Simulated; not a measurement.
# CH2 on Ti(0001), hcp start, 2x2 cell: work function, bands and core levels, part 2 of 4

Aim: how the adsorbate changes the work function, the valence spectrum and the core levels in CH2 on Ti(0001), hcp start, 2x2 cell.

DFT, PBE, plane-wave PAW, default files, scalar-relativistic.

So far, work function, upper face (eV): step 2 (the clean face) 4.41.

### Step 3. Relaxing the atoms

System of this step: Ti16H2C. The cell holds 19 atoms: 2 H, 1 C and 16 Ti. Cell: a = 5.880 Å, b = 5.880 Å, c = 23.745 Å, α = 90.0°, β = 90.0°, γ = 60.0°. It derives from Ti. How the cell was made: adsorbate; added: CH2; site: hcp; coverage 0.25 monolayer; cell: 2x2; on one face. Regions: ad, 3 atoms (2 H and 1 C); L1, 4 atoms (4 Ti); L2, 4 atoms (4 Ti); L3, 4 atoms (4 Ti); rest, 4 atoms (4 Ti). Vacuum lies along c.

Levels and vacuum steps follow bond lengths, so the atoms are relaxed first. 8 atoms are held to stand for the bulk. A dipole correction cancels the field between unlike faces.

Input file input.yaml:

```yaml
crystal:
  lattice:
    - [5.88, 0.0, 0.0]
    - [2.94, 5.0922293743, 0.0]
    - [0.0, 0.0, 23.745]
  atoms:
    - { symbol: H, position: [0.486557866, 0.333333333, 0.68414403] }
    - { symbol: H, position: [0.180280134, 0.333333333, 0.68414403] }
    - { symbol: C, position: [0.333729491, 0.333333333, 0.65803327] }
    - { symbol: Ti, position: [0.0, 0.0, 0.609602021] }
    - { symbol: Ti, position: [0.5, 0.0, 0.609602021] }
    - { symbol: Ti, position: [0.0, 0.5, 0.609602021] }
    - { symbol: Ti, position: [0.5, 0.5, 0.609602021] }
    - { symbol: Ti, position: [0.833333333, 0.333333333, 0.511686671] }
    - { symbol: Ti, position: [0.333333333, 0.333333333, 0.511686671] }
    - { symbol: Ti, position: [0.833333333, 0.833333333, 0.511686671] }
    - { symbol: Ti, position: [0.333333333, 0.833333333, 0.511686671] }
    - { symbol: Ti, position: [0.0, 0.0, 0.41377132] }
    - { symbol: Ti, position: [0.5, 0.0, 0.41377132] }
    - { symbol: Ti, position: [0.0, 0.5, 0.41377132] }
    - { symbol: Ti, position: [0.5, 0.5, 0.41377132] }
    - { symbol: Ti, position: [0.833333333, 0.333333333, 0.31585597] }
    - { symbol: Ti, position: [0.333333333, 0.333333333, 0.31585597] }
    - { symbol: Ti, position: [0.833333333, 0.833333333, 0.31585597] }
    - { symbol: Ti, position: [0.333333333, 0.833333333, 0.31585597] }
kpoints:
  mp_grid: { grid: [6, 6, 1] }
scf:
  occupations: { method: fermi_dirac, width: 0.05 }
  n_extra_bands: 15
hamiltonian:
  xc: pbe
  pseudopotentials: { kind: paw }
output:
  forces: true
  write_potential: true
  volumetric_format: []
efield:
  axis: 3
  dipole_correction: true
relax:
  f_tol: 0.03
  max_steps: 45
  constraints: [{ sites: [11, 12, 13, 14, 15, 16, 17, 18] }]
```

On the command line:

```
dft run input.yaml --threads 8 --pin off --max-ram 20480MiB --backend cpu --events-out ev --progress --plain --runs-dir out
```

Numbers of over 12 decimals in the logs are rounded to 6 here.

Output:

```text
[...]
Crystal: 19 atoms, lattice volume = 710.980 Å³
Basis set: ecut = 420 eV, 13867 PW (Γ), exchange–correlation on 80×80×320 points (8 copies of the dense FFT grid, shifted against one another)
Bands: 114, of which v1, the nominal top of the filled ones, is band 99 counted from 1 (98 counted from 0)
Symmetry: 1 space group operations
[...]
k-points: 20 of 36 (time reversal used)
[...]
SCF iter   1: F=—  HF=-40270.605491 eV  |F-HF|=—  |Δ(HF+E_count)|=         —  Δρ=9.82e-3  dr2=8.11e0  ethr=1.77e-3  p=0.082 e·Å  D=2.10e-2 V/Å  ΔV_dip=-0.50 eV  dr2_dipole=3.03e0  V_vac-E_F(+/−)=3.59/4.10 eV  ⟨swp⟩=9.2  Hψ=10819  notcnv=0
[...]
SCF iter   7: F=-40270.482888 eV  HF=-40270.482889 eV  |F-HF|=1.36e-6  |Δ(HF+E_count)|=   9.46e-6  Δρ=1.62e-5  dr2=4.57e-6  ethr=1.14e-8  p=0.136 e·Å  D=3.45e-2 V/Å  ΔV_dip=-0.82 eV  dr2_dipole=6.29e-7  V_vac-E_F(+/−)=3.64/4.46 eV  ⟨swp⟩=14.6  Hψ=22344  notcnv=0
SCF 1 converged in 7 iterations: F = -40270.482888 eV  dr2 = 4.57e-6
  Residual-converged pass: ⟨swp⟩=1.0  Hψ=2360  notcnv=0  max |occ|·‖R‖ = 7.1e-9 eV (tolerance 1.0e-8 eV)  dr2=4.57e-6  dr2_onsite=7.05e-8  max |Δocc| = 6.7e-11
[...]
relax step   1: F+E_penalty+E_count = -40270.48288758 eV  Δ(F+E_penalty+E_count) = +0.000e0 eV  max|allowed force component| = 1.158e0 eV/Å  Δτ_max = 0.0000 Å  (7 SCF iters, dr2 threshold 2.25e-5 eV, accepted)
[...]
SCF iter   6: F=-40270.889105 eV  HF=-40270.889134 eV  |F-HF|=2.93e-5  |Δ(HF+E_count)|=   5.37e-5  Δρ=6.48e-5  dr2=6.51e-5  ethr=4.24e-8  p=0.131 e·Å  D=3.34e-2 V/Å  ΔV_dip=-0.79 eV  dr2_dipole=7.78e-8  V_vac-E_F(+/−)=3.66/4.46 eV  ⟨swp⟩=15.5  Hψ=25550  notcnv=0
SCF 2 converged in 6 iterations: F = -40270.889105 eV  dr2 = 6.51e-5
[...]
relax step   2: F+E_penalty+E_count = -40270.88910457 eV  Δ(F+E_penalty+E_count) = -4.062e-1 eV  max|allowed force component| = 6.600e-1 eV/Å  Δτ_max = 0.1949 Å  (6 SCF iters, dr2 threshold 8.39e-5 eV, accepted)
[...]
SCF iter   6: F=-40271.094538 eV  HF=-40271.094545 eV  |F-HF|=7.41e-6  |Δ(HF+E_count)|=   2.43e-5  Δρ=3.22e-5  dr2=2.01e-5  ethr=1.38e-8  p=0.125 e·Å  D=3.18e-2 V/Å  ΔV_dip=-0.76 eV  dr2_dipole=2.18e-6  V_vac-E_F(+/−)=3.70/4.46 eV  ⟨swp⟩=16.2  Hψ=23928  notcnv=0
SCF 3 converged in 6 iterations: F = -40271.094538 eV  dr2 = 2.01e-5
relax step   3: F+E_penalty+E_count = -40271.09453765 eV  Δ(F+E_penalty+E_count) = -2.054e-1 eV  max|allowed force component| = 4.185e-1 eV/Å  Δτ_max = 0.1947 Å  (6 SCF iters, dr2 threshold 2.72e-5 eV, accepted)
[... from here on, the SCF cycles and remarks between the steps are left out ...]
relax step   4: F+E_penalty+E_count = -40271.14753944 eV  Δ(F+E_penalty+E_count) = -5.300e-2 eV  max|allowed force component| = 3.001e-1 eV/Å  Δτ_max = 0.1921 Å  (6 SCF iters, dr2 threshold 5.69e-5 eV, accepted)
relax step   5: F+E_penalty+E_count = -40271.17944958 eV  Δ(F+E_penalty+E_count) = -3.191e-2 eV  max|allowed force component| = 1.294e-1 eV/Å  Δτ_max = 0.1734 Å  (5 SCF iters, dr2 threshold 3.62e-5 eV, accepted)
relax step   6: F+E_penalty+E_count = -40271.21211458 eV  Δ(F+E_penalty+E_count) = -3.266e-2 eV  max|allowed force component| = 1.064e-1 eV/Å  Δτ_max = 0.1953 Å  (7 SCF iters, dr2 threshold 3.11e-6 eV, accepted)
relax step   7: F+E_penalty+E_count = -40271.23449866 eV  Δ(F+E_penalty+E_count) = -2.238e-2 eV  max|allowed force component| = 7.652e-2 eV/Å  Δτ_max = 0.1919 Å  (7 SCF iters, dr2 threshold 2.10e-6 eV, accepted)
relax step   8: F+E_penalty+E_count = -40271.23603433 eV  Δ(F+E_penalty+E_count) = -1.536e-3 eV  max|allowed force component| = 1.507e-1 eV/Å  Δτ_max = 0.1952 Å  (7 SCF iters, dr2 threshold 3.03e-6 eV, accepted)
relax step   9: F+E_penalty+E_count = -40271.23692873 eV  Δ(F+E_penalty+E_count) = -8.944e-4 eV  max|allowed force component| = 1.052e-1 eV/Å  Δτ_max = 0.0749 Å  (6 SCF iters, dr2 threshold 1.17e-5 eV, accepted)
relax step  10: F+E_penalty+E_count = -40271.23783014 eV  Δ(F+E_penalty+E_count) = -9.014e-4 eV  max|allowed force component| = 1.453e-1 eV/Å  Δτ_max = 0.0672 Å  (7 SCF iters, dr2 threshold 5.39e-6 eV, accepted)
relax step  11: F+E_penalty+E_count = -40271.23966216 eV  Δ(F+E_penalty+E_count) = -1.832e-3 eV  max|allowed force component| = 6.857e-2 eV/Å  Δτ_max = 0.0215 Å  (5 SCF iters, dr2 threshold 1.03e-5 eV, accepted)
relax step  12: F+E_penalty+E_count = -40271.24063897 eV  Δ(F+E_penalty+E_count) = -9.768e-4 eV  max|allowed force component| = 6.921e-3 eV/Å  Δτ_max = 0.0128 Å  (6 SCF iters, dr2 threshold 1.05e-6 eV, accepted)
[...]
SCF iter   3: F=-40271.240639 eV  HF=-40271.240639 eV  |F-HF|=4.93e-9  |Δ(HF+E_count)|=   2.43e-8  Δρ=1.39e-6  dr2=2.96e-8  ethr=5.05e-11  p=0.136 e·Å  D=3.47e-2 V/Å  ΔV_dip=-0.82 eV  dr2_dipole=3.81e-11  V_vac-E_F(+/−)=3.62/4.44 eV  ⟨swp⟩=12.0  Hψ=15443  notcnv=0
SCF 13 converged in 3 iterations: F = -40271.240639 eV  dr2 = 2.96e-8
relax step  13: F+E_penalty+E_count = -40271.24063915 eV  Δ(F+E_penalty+E_count) = -1.747e-7 eV  max|allowed force component| = 6.846e-3 eV/Å  Δτ_max = 0.0000 Å  (3 SCF iters, accepted)
NSCF: frozen V_eff on 20 k-points
[...]
SCF converged after 3 iterations
Free energy (F): -40271.240639 eV
[...]
Internal energy: -40270.987036 eV  (E = F + TS)
E sigma→0 (E₀):  -40271.113838 eV
Entropy (-TS):   -0.253603 eV (-13.348 meV/atom)
Fermi energy:    3.090733 eV
Dipole field:    D = 0.034669 V/Å  (p = 0.136218 e·Å, saw-weighted, corrected)
Work function:   Φ+ = 3.6212 eV   Φ− = 4.4443 eV
[...]
--- Forces (eV/Å), atoms counted from 1 ---
  atom   1  H      0.00252901     0.00135862    -0.00065544
  atom   2  H     -0.00277722     0.00143608    -0.00086898
  atom   3  C      0.00018563    -0.00428846    -0.00151228
  atom   4  Ti     0.00000505     0.00251586    -0.00191166
  atom   5  Ti    -0.00000469    -0.00475469     0.00313076
  atom   6  Ti    -0.00486316    -0.00355967     0.00166244
  atom   7  Ti     0.00490848    -0.00364884     0.00140945
  atom   8  Ti    -0.00003068     0.00063102    -0.00684595
  atom   9  Ti    -0.00003650    -0.00313633     0.00329954
  atom  10  Ti    -0.00073095     0.00437411    -0.00233722
  atom  11  Ti     0.00078004     0.00446624    -0.00241608
  atom  12  Ti    -0.00000973    -0.13750466    -0.51657678
  atom  13  Ti    -0.00001433    -0.02126461    -0.52059422
  atom  14  Ti    -0.04984952     0.06875679    -0.66047614
  atom  15  Ti     0.04989897     0.06873617    -0.66044857
  atom  16  Ti     0.00000491     0.02516293     0.58444925
  atom  17  Ti    -0.00000157     0.01368672     0.57759457
  atom  18  Ti    -0.00281518    -0.00649034     0.60152082
  atom  19  Ti     0.00282064    -0.00648567     0.60151832
  max |Σ_I F_I| component: 5.82e-5 eV/Å
--- Band table (eV; the first three rows and the last of 20) ---
  k-point 0: bands = [... 95 lower, 3.2336, 3.3300, 3.3427, 3.5406, 3.5560, 3.6420, 3.7411, 3.7512, ... 11 higher]
  k-point 1: bands = [... 95 lower, 3.1411, 3.2616, 3.2803, 3.4149, 3.4210, 3.4814, 3.5838, 3.6538, ... 11 higher]
  k-point 2: bands = [... 95 lower, 3.0215, 3.0338, 3.0785, 3.1324, 3.1460, 3.2435, 3.2839, 3.3771, ... 11 higher]
  k-point 19: bands = [... 95 lower, 2.6065, 2.7852, 2.7899, 2.8837, 2.9413, 3.0536, 3.0691, 3.1500, ... 11 higher]
--- Relaxed structure (13 steps of the walk, 13 accepted, 0 SCFs on fresh bases) ---
  F+E_penalty+E_count = -40271.24063915 eV   max|allowed force component| = 6.846e-3 eV/Å
  atoms:
    - { symbol: H, position: [0.399622, 0.502887, 0.696214] }
    - { symbol: H, position: [0.097573, 0.502857, 0.696228] }
    - { symbol: C, position: [0.249586, 0.500847, 0.667860] }
    - { symbol: Ti, position: [0.00408206, -0.00815992, 0.609706] }
    - { symbol: Ti, position: [0.486031, 0.027941, 0.609611] }
    - { symbol: Ti, position: [-0.00130068, 0.496344, 0.606984] }
    - { symbol: Ti, position: [0.504965, 0.496346, 0.606985] }
    - { symbol: Ti, position: [0.836585, 0.326839, 0.514295] }
    - { symbol: Ti, position: [0.328796, 0.342416, 0.513407] }
    - { symbol: Ti, position: [0.826529, 0.840332, 0.516971] }
    - { symbol: Ti, position: [0.333141, 0.840330, 0.516971] }
    - { symbol: Ti, position: [0.0, 0.0, 0.413771] }
    - { symbol: Ti, position: [0.500000, 0.0, 0.413771] }
    - { symbol: Ti, position: [5.551115123125783e-17, 0.5, 0.413771] }
    - { symbol: Ti, position: [0.500000, 0.5, 0.413771] }
    - { symbol: Ti, position: [0.833333, 0.333333333, 0.31585597] }
    - { symbol: Ti, position: [0.333333, 0.333333333, 0.31585597] }
    - { symbol: Ti, position: [0.833333, 0.833333, 0.31585597] }
    - { symbol: Ti, position: [0.333333333, 0.833333, 0.31585597] }
```

Elapsed: 5.4 min, on 8 threads of Arm Neoverse V1, shared host; peak memory 3.5 GiB.

Step by step:

| step | energy less that of the first step (eV) | largest force component (eV/Å) |
| --- | --- | --- |
| 1 | 0.0000 | 1.1584 |
| 2 | -0.4062 | 0.6600 |
| 3 | -0.6116 | 0.4185 |
| 4 | -0.6647 | 0.3001 |
| 5 | -0.6966 | 0.1294 |
| 6 | -0.7292 | 0.1064 |
| 7 | -0.7516 | 0.0765 |
| 8 | -0.7531 | 0.1507 |
| 9 | -0.7540 | 0.1052 |
| 10 | -0.7549 | 0.1453 |
| 11 | -0.7568 | 0.0686 |
| 12 | -0.7578 | 0.0069 |
| 13 | -0.7578 | 0.0068 |

The atoms that moved most (Å):

| atom | dx | dy | dz | length |
| --- | --- | --- | --- | --- |
| H1 | -0.013 | 0.863 | 0.287 | 0.910 |
| H2 | 0.012 | 0.863 | 0.287 | 0.910 |
| C3 | -0.002 | 0.853 | 0.233 | 0.884 |
| Ti5 | 0.000 | 0.142 | 0.000 | 0.142 |
| Ti11 | 0.019 | 0.036 | 0.125 | 0.132 |
| Ti10 | -0.019 | 0.036 | 0.125 | 0.132 |
| Ti8 | 0.000 | -0.033 | 0.062 | 0.070 |
| Ti7 | 0.018 | -0.019 | -0.062 | 0.067 |

This step gave:

| Property | Result |
| --- | --- |
| free energy | -40271.2406 eV |
| energy at zero smearing | -40271.1138 eV |
| smearing term TS | 0.2536 eV |
| Fermi energy | 3.091 eV |
| symmetry operations | 1 |
| work function, upper face | 3.621 eV |
| work function, lower face | 4.444 eV |

The relaxation ends 40 meV an atom lower, with a largest force component of 0.0068 eV/Å on the free atoms. For the work function, upper face, step 2 gave 4.41 eV; this run, with 19 atoms, gives 3.62 eV (-18 %).

### Step 4. Bands by layer

The main run: bands along the zone's path, each state's share in the top and middle regions, the DOS and the planar potential. The cell holds 4 small cells, so the bands are unfolded.

Input file input.yaml:

```yaml
crystal:
  lattice:
    - [5.88, 0.0, 0.0]
    - [2.94, 5.0922293743, 0.0]
    - [0.0, 0.0, 23.745]
  atoms:
    - { symbol: H, position: [0.3996215923, 0.5028872513, 0.6962136075] }
    - { symbol: H, position: [0.0975730598, 0.5028574706, 0.6962277278] }
    - { symbol: C, position: [0.2495861034, 0.5008472724, 0.6678600277] }
    - { symbol: Ti, position: [0.0040820609, -0.008159919, 0.6097060579] }
    - { symbol: Ti, position: [0.4860314377, 0.0279412425, 0.6096110514] }
    - { symbol: Ti, position: [-0.0013006845, 0.4963444756, 0.6069840752] }
    - { symbol: Ti, position: [0.5049646997, 0.4963460014, 0.606984639] }
    - { symbol: Ti, position: [0.8365850646, 0.3268389183, 0.5142949055] }
    - { symbol: Ti, position: [0.3287960419, 0.342415853, 0.5134065434] }
    - { symbol: Ti, position: [0.8265291079, 0.840332141, 0.5169712029] }
    - { symbol: Ti, position: [0.3331411661, 0.8403299741, 0.516971325] }
    - { symbol: Ti, position: [0.0, 0.0, 0.41377132] }
    - { symbol: Ti, position: [0.5, 0.0, 0.41377132] }
    - { symbol: Ti, position: [0.0, 0.5, 0.41377132] }
    - { symbol: Ti, position: [0.5, 0.5, 0.41377132] }
    - { symbol: Ti, position: [0.833333333, 0.333333333, 0.31585597] }
    - { symbol: Ti, position: [0.333333333, 0.333333333, 0.31585597] }
    - { symbol: Ti, position: [0.833333333, 0.833333333, 0.31585597] }
    - { symbol: Ti, position: [0.333333333, 0.833333333, 0.31585597] }
kpoints:
  mp_grid: { grid: [6, 6, 1] }
scf:
  occupations: { method: fermi_dirac, width: 0.05 }
  n_extra_bands: 20
hamiltonian:
  xc: pbe
  pseudopotentials: { kind: paw }
output:
  forces: true
  write_potential: true
  volumetric_format: []
  dos:
    projected:
      site_lists:
        adsorbate: [0, 1, 2]
        layer_1: [3, 4, 5, 6]
        layer_2: [7, 8, 9, 10]
        layer_3: [11, 12, 13, 14]
        other_layers: [15, 16, 17, 18]
    de: 0.05
    e_range: [-30, 12]
    method: { smearing: { sigma: 0.15, scheme: gaussian } }
  eigenstates:
    kpoints:
      - [0.33333333, -0.33333333, 0.0]
      - [0.25, -0.375, 0.0]
      - [0.16666667, -0.41666667, 0.0]
      - [0.08333333, -0.45833333, 0.0]
      - [0.0, 0.5, 0.0]
      - [-0.08333333, 0.45833333, 0.0]
      # [... 29 more points ...]
      - [0.25, 0.5, 0.0]
      - [0.29166667, -0.41666667, 0.0]
    e_range: [-8.0, 4.0]
    unfold:
      supercell_matrix: [[2, 0, 0], [0, 2, 0], [0, 0, 1]]
      layers:
        axis: 3
        edges: [0.147399, 0.43957, 0.43967, 0.562893, 0.562993, 0.864683]
efield:
  axis: 3
  dipole_correction: true
```

Output:

```text
[...]
Crystal: 19 atoms, lattice volume = 710.980 Å³
Basis set: ecut = 420 eV, 13867 PW (Γ), exchange–correlation on 80×80×320 points (8 copies of the dense FFT grid, shifted against one another)
Bands: 119, of which v1, the nominal top of the filled ones, is band 99 counted from 1 (98 counted from 0)
Symmetry: 1 space group operations
[...]
k-points: 20 of 36 (time reversal used)
[...]
SCF iter   1: F=—  HF=-40271.331419 eV  |F-HF|=—  |Δ(HF+E_count)|=         —  Δρ=9.18e-3  dr2=1.02e1  ethr=1.77e-3  p=0.137 e·Å  D=3.49e-2 V/Å  ΔV_dip=-0.83 eV  dr2_dipole=4.96e0  V_vac-E_F(+/−)=3.35/4.18 eV  ⟨swp⟩=9.2  Hψ=11244  notcnv=0
[...]
SCF iter   9: F=-40271.240640 eV  HF=-40271.240640 eV  |F-HF|=4.00e-8  |Δ(HF+E_count)|=   4.32e-7  Δρ=2.38e-6  dr2=5.02e-8  ethr=5.05e-11  p=0.136 e·Å  D=3.47e-2 V/Å  ΔV_dip=-0.82 eV  dr2_dipole=2.39e-11  V_vac-E_F(+/−)=3.62/4.44 eV  ⟨swp⟩=15.8  Hψ=19457  notcnv=0
WARN: efield: at this solve's end the planar-averaged density reaches 1.11e-5 e/Å³ inside the ramp window [0.9139, 0.0982] (bound 1e-5 e/Å³), and -2.06e-6 e/Å³ on another of its planes; the window's nearer edge stands 5.17 Å from this solve's nearest atom along the axis. Its work functions, free energy, forces, stress, dipole, levels and responses can be off, and this figure does not tell by how much. A short vacuum, a low `basis.ecutwfc` or `basis.ecutrho_ratio` and negative occupations (`scf.occupations.method`) can put density there. See the manual's quickstart, § The vacuum guard
SCF 1 converged in 9 iterations: F = -40271.240640 eV  dr2 = 5.02e-8
[...]
efield: sawtooth ramp at fractional position 0.9560 (kept from the solve that this one continues, or follows in the run), width 0.1000; the density the first Hamiltonian is built on has a dipole p = 0.136 e·Å; the dipole correction subtracts the counter field D = 3.47e-2 V/Å, which shifts the + side's vacuum level by -0.82 eV against the − side's; the planar-averaged density in the ramp window peaks in size at 1.1e-5 e/Å³
[...]
SCF converged after 9 iterations
Free energy (F): -40271.240640 eV
[...]
Internal energy: -40270.987037 eV  (E = F + TS)
E sigma→0 (E₀):  -40271.113839 eV
Entropy (-TS):   -0.253603 eV (-13.348 meV/atom)
Fermi energy:    3.095705 eV
Dipole field:    D = 0.034667 V/Å  (p = 0.136211 e·Å, saw-weighted, corrected)
Work function:   Φ+ = 3.6212 eV   Φ− = 4.4442 eV
[...]
Vacuum region:   at the solve's end the planar-averaged density reaches 1.11e-5 e/Å³ inside the ramp window [0.9139, 0.0982] (bound 1e-5 e/Å³), and -2.06e-6 e/Å³ on another of its planes
[...]
--- Forces (eV/Å), atoms counted from 1 ---
  atom   1  H      0.00253518     0.00135693    -0.00064540
  atom   2  H     -0.00278331     0.00143436    -0.00085878
  atom   3  C      0.00018641    -0.00426765    -0.00151762
  atom   4  Ti     0.00000552     0.00254812    -0.00190402
  atom   5  Ti    -0.00000524    -0.00478577     0.00314123
  atom   6  Ti    -0.00493437    -0.00355251     0.00164977
  atom   7  Ti     0.00497963    -0.00364098     0.00139732
  atom   8  Ti    -0.00003041     0.00063153    -0.00684864
  atom   9  Ti    -0.00003678    -0.00311121     0.00325525
  atom  10  Ti    -0.00070657     0.00435982    -0.00238568
  atom  11  Ti     0.00075564     0.00445228    -0.00246450
  atom  12  Ti    -0.00000976    -0.13748839    -0.51653594
  atom  13  Ti    -0.00001430    -0.02125611    -0.52055767
  atom  14  Ti    -0.04985521     0.06874466    -0.66045320
  atom  15  Ti     0.04990467     0.06872405    -0.66042553
  atom  16  Ti     0.00000475     0.02516694     0.58446233
  atom  17  Ti    -0.00000135     0.01368961     0.57760023
  atom  18  Ti    -0.00281701    -0.00649512     0.60152103
  atom  19  Ti     0.00282249    -0.00649068     0.60151843
  max |Σ_I F_I| component: 5.14e-5 eV/Å
--- Band table (eV; the first three rows and the last of 20) ---
  k-point 0: bands = [... 95 lower, 3.2385, 3.3350, 3.3477, 3.5455, 3.5610, 3.6470, 3.7461, 3.7562, ... 16 higher]
  k-point 1: bands = [... 95 lower, 3.1460, 3.2665, 3.2853, 3.4198, 3.4259, 3.4864, 3.5888, 3.6588, ... 16 higher]
  k-point 2: bands = [... 95 lower, 3.0265, 3.0388, 3.0835, 3.1374, 3.1510, 3.2485, 3.2889, 3.3820, ... 16 higher]
  k-point 19: bands = [... 95 lower, 2.6115, 2.7902, 2.7948, 2.8887, 2.9463, 3.0585, 3.0740, 3.1550, ... 16 higher]
```

It took 2.1 min on 8 threads; peak memory 5.2 GiB; 16 min of CPU time.

Reading the cycles: dr2 is the Hartree energy of the density residual (eV), the measure of convergence; HF is the Harris–Foulkes estimate of the energy, which meets the free energy F at convergence.

This step gave:

| Quantity | Value |
| --- | --- |
| Fermi energy | 3.096 eV |
| share of occupied states in no projected shell | 0.0308 of the occupied states in the window |
| DOS at the Fermi level | 29.81 states/eV/cell |

A(k,E), total over k along the path and E. Zero: Fermi level.

Values in eV⁻¹, 12 rows by 16 columns, each cell a mean:
```
 1.5  2.4  3.2  3.1  3.8  7.6 10.4  9.7  5.8  3.9  4.5  4.0  3.4  3.9  3.2  1.5
 5.5  4.8  3.2  3.1  4.3  3.9  2.9  3.2  4.3  3.6  2.6  1.8  1.5  2.1  3.9  5.4
 4.4  4.5  5.5  4.3  2.1  0.6  0.4  0.4  1.1  2.9  3.3  2.7  2.6  2.7  3.3  4.1
 4.8  3.8  1.9  1.8  0.9  0.2  0.2  0.2  0.3  1.3  2.1  2.5  2.4  3.0  4.7  5.0
 0.4  1.2  1.9  1.1  1.4  1.1  0.4  0.7  1.3  1.3  1.6  2.9  3.8  3.3  1.3  0.4
 0.3  0.3  1.0  1.4  0.7  1.3  1.6  1.5  1.1  1.0  1.6  1.3  0.7  0.5  0.3  0.3
 0.1  0.1  0.2  0.9  1.1  0.7  0.4  0.4  0.9  1.1  0.9  0.2  0.1  0.1  0.1  0.1
 0.2  0.2  0.2  0.5  1.2  0.8  0.9  0.9  0.9  1.2  0.2  0.1  0.1  0.1  0.2  0.2
 0.1  0.1  0.1  0.1  0.6  1.3  1.1  1.2  1.2  0.2  0.1  0.1  0.1  0.1  0.1  0.1
 0.0  0.0  0.0  0.0  0.1  0.4  1.1  0.9  0.1  0.0  0.0  0.0  0.0  0.0  0.0  0.0
 0.3  0.3  0.3  0.3  0.2  0.2  0.2  0.2  0.2  0.2  0.2  0.3  0.3  0.3  0.3  0.2
 0.1  0.1  0.1  0.2  0.2  0.1  0.1  0.1  0.1  0.2  0.2  0.1  0.1  0.1  0.1  0.1
```
Columns: k along the path (Å⁻¹) from 0 to 3.37; rows upwards: E (eV) from -7.7 to 0.981.

[end of part 2 of 4]

[Logs are printed without paths, hosts, clocks, repeated set-up lines and the standing remarks that a program may print on its own settings, such as how far it seeks lower states.]

[Hosts, paths, dates, database ids (printed as entryN), source tags and the programs' standing remarks are cut or masked in the printed files.]

[Maps of the electrostatic potential energy from the program leave out the sawtooth potential of an applied field or a dipole correction, so their vacuum need not be flat; work functions include it.]
